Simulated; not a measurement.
Consider TaO2 (1T sheet).

The cell holds 3 atoms: 1 Ta and 2 O. Cell: a = 3.040 Å, b = 3.040 Å, c = 28.793 Å, α = 90.0°, β = 90.0°, γ = 120.0°. Vacuum lies along c.

```xyz
3
Lattice="0.0000 2.1495 2.1495 2.1495 -2.1495 0.0000 16.6236 16.6236 -16.6236" Properties=species:S:1:pos:R:3
Ta    5.3395    5.3395   -5.3395
O     7.4212    5.2717   -5.2717
O     5.4072    5.4072   -3.2577
```

The structure was relaxed with PBE. The structure was generated from a model, not taken from a measurement. The runs that relaxed it are not among those shown. The program's search for lower electronic states was switched off, so nothing shows that the state found is the lowest. Spin-orbit coupling is left out unless a run names it. PAW set soft_2, made with PBE.

A constrained-RPA run (non-magnetic PBE; Ta t2g, bands v1 to c2, 6×6×1 mesh, medium accuracy) builds 3 functions on bands 3.5 eV wide, with 1.0 electrons in the window. The bare on-site interaction is 11.1 eV and the bare J 0.42 eV.

Estimate U, U′ and J.

On the Ta t2g shell, U = 4.34 eV (39 % of the bare value), U′ = 3.72 eV, J = 0.30 eV.

The parent state is non-magnetic and the interaction static (zero frequency); U depends on the window and the orbitals, so it belongs to this model alone. Spin-orbit coupling, which is strong for atoms this heavy, is left out.

Measured cost: 51 s on 4 threads of Arm Neoverse V1, shared host (SCF and constrained RPA, PBE, TaO2, 3 atoms, k-mesh 12×12×1, cutoff 420 eV, screening k-mesh 6×6×1).

[Paths, hosts, dates, memory and timing lines, banners, echoed tables and standing remarks are left out of the program output.]

[Logs are printed without paths, hosts, clocks, repeated set-up lines and the standing remarks that a program may print on its own settings, such as how far it seeks lower states.]

[Runs of the session that timed out or met a known fault of the program may be left out.]

[Hosts, paths, dates, database ids (printed as entryN), source tags and the programs' standing remarks are cut or masked in the printed files.]
